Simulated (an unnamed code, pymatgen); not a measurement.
# Powder pattern of AlGa₃C

Space group Pm-3m (no. 221), a = 4.2817 Å.

| site | atom | x | y | z |
| --- | --- | --- | --- | --- |
| 3c | Ga | 1/2 | 0 | 1/2 |
| 1a | Al | 0 | 0 | 0 |
| 1b | C | 1/2 | 1/2 | 1/2 |

The structure is made up (other elements in a known structure type) and was relaxed with DFT (PBEsol) in that symmetry; it need not be stable.

Predict the lines for Cu Kα (mean) X-rays, λ = 1.54184 Å, 5° to 90° (lines of intensity 0.5 or more), with isotropic B of 1.21 Å² (Ga), 1.26 Å² (Al) and 1.85 Å² (C).

```
2θ (°)   d (Å)      I       hkl
20.745  4.2817   19.9       100
29.503  3.0276    5.9       110
36.342  2.4720  100.0       111
42.213  2.1408   55.5       200
47.482  1.9148    7.1       210
52.339  1.7480    2.4       211
61.229  1.5138   30.8       220
65.388  1.4272    2.7  221, 300
69.412  1.3540    0.9       310
73.333  1.2910   28.5       311
77.175  1.2360    8.9       222
80.960  1.1875    1.0       320
84.704  1.1443    0.9       321
```

The strongest lines are 111 at 36.34°, 200 at 42.21° and 220 at 61.23°. Calculated with pymatgen: kinematic powder X-ray diffraction, neutral independent atoms without anomalous dispersion, Lorentz-polarisation factor of an unpolarised beam without monochromator.

Intensity goes as |F|² × multiplicity × Lorentz-polarisation factor, with F = Σ f exp(−B s²) × Σ exp 2πi(hx + ky + lz) over the elements, s = sin θ/λ (f in electrons):

| hkl | s (Å⁻¹) | Ga: f·T × phase sum | Al: f·T × phase sum | C: f·T × phase sum | abs F | m | LP | I |
| --- | --- | --- | --- | --- | --- | --- | --- | --- |
| 111 | 0.202 | 23.66 × (3.00) | 8.67 × (1.00) | 3.28 × (-1.00) | 76.4 | 8 | 17.8 | 100.0 |
| 100 | 0.117 | 27.59 × (-1.00) | 10.63 × (1.00) | 4.72 × (-1.00) | 21.7 | 6 | 58.8 | 19.9 |
| 311 | 0.387 | 15.61 × (3.00) | 5.76 × (1.00) | 1.51 × (-1.00) | 51.1 | 24 | 3.8 | 28.5 |

For 111, |F| is 92 % of what all atoms in phase would give; for 100 it is 22 %.

Q: Which lines appear with neutrons of λ = 1.594 Å between 5° and 80°, and how strong are they (all lines; isotropic B of 0.38 Å² (Ga), 0.65 Å² (Al) and 0.71 Å² (C))?

| 2θ (°) | d (Å) | I | hkl |
| --- | --- | --- | --- |
| 21.455 | 4.2817 | 40.8 | 100 |
| 30.525 | 3.0276 | 2.8 | 110 |
| 37.617 | 2.4720 | 58.9 | 111 |
| 43.713 | 2.1408 | 96.5 | 200 |
| 49.193 | 1.9148 | 33.4 | 210 |
| 54.252 | 1.7480 | 1.7 | 211 |
| 63.537 | 1.5138 | 100.0 | 220 |
| 67.894 | 1.4272 | 24.1 | 221, 300 |
| 72.120 | 1.3540 | 0.9 | 310 |
| 76.247 | 1.2910 | 54.1 | 311 |

The strongest lines are 220 at 63.54°, 200 at 43.71° and 111 at 37.62°. These are simulated lines (pymatgen; kinematic powder neutron diffraction, constant wavelength, bound coherent scattering lengths of natural elements, Lorentz factor 1/(sin² θ cos θ), nuclear scattering alone).

Scattering powers: Ga Z = 31, b = 7.288 fm, Al Z = 13, b = 3.449 fm and C Z = 6, b = 6.646 fm.

Wall times of the underlying runs (AlGa3C), all on 4 threads of Arm Neoverse V1, shared host:

| program | run | level | atoms | k-mesh | cutoff | wall time |
| --- | --- | --- | --- | --- | --- | --- |
| pymatgen | X-ray powder pattern | – | – | – | – | 1.5 s |
| pymatgen | neutron powder pattern | – | – | – | – | 1.5 s |
| unnamed code | cell relaxation | PBEsol | 5 | 7×7×7 | 420 eV | 5.5 s |

[Logs are printed without paths, hosts, clocks, repeated set-up lines and the standing remarks that a program may print on its own settings, such as how far it seeks lower states.]

[A formula made up here can match a known compound.]
